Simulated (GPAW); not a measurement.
Records of electronic-structure calculations.

```
! title: STM contrast on Cr2CCl2 MXene monolayer
! method: GPAW, PAW setups; slab in vacuum (and 1 further level or step)
! program: GPAW 26.7.0
! settings of one run: mode pw, cutoff 500 eV, PBE, k mesh (12, 12), fermi-dirac smearing, smearing width 0.05 eV, nbands 160, dipole on, probe 5.8 Å, height 3 Å, vac 8 Å, STM (-0.5, 0.5) V, collinear spin, starting moments 0 2 0 2 0 μB
! cost: 3 runs, 1.5 h in all on 1 thread of Arm Neoverse V2, shared host (the runs of this entry)
! notes: One magnetic start was tried; another order may lie lower. The layer’s cell and atoms come from the relaxation; spin-orbit coupling and temperature are left out.
! work function, upper and lower face: 5.208 and 5.200 eV
! dipole along the normal: -4.4e-5 e Å, near the numerical noise
! corrugation at -0.5 V: 0.0958 Å
! corrugation at 0.5 V: 0.151 Å
CELL_PARAMETERS angstrom
3.17805 0.00000 0.00000
-1.58902 2.75227 0.00000
0.00000 0.00000 21.16640
ATOMIC_POSITIONS crystal
Cl 0.33333 0.66667 0.37796
Cr 0.66667 0.33333 0.45600
C 0.00000 0.00000 0.50000
Cr 0.33333 0.66667 0.54400
Cl 0.66667 0.33333 0.62204
```

[Logs are printed without paths, hosts, clocks, repeated set-up lines and the standing remarks that a program may print on its own settings, such as how far it seeks lower states.]

[Hosts, paths, dates, database ids (printed as entryN), source tags and the programs' standing remarks are cut or masked in the printed files.]
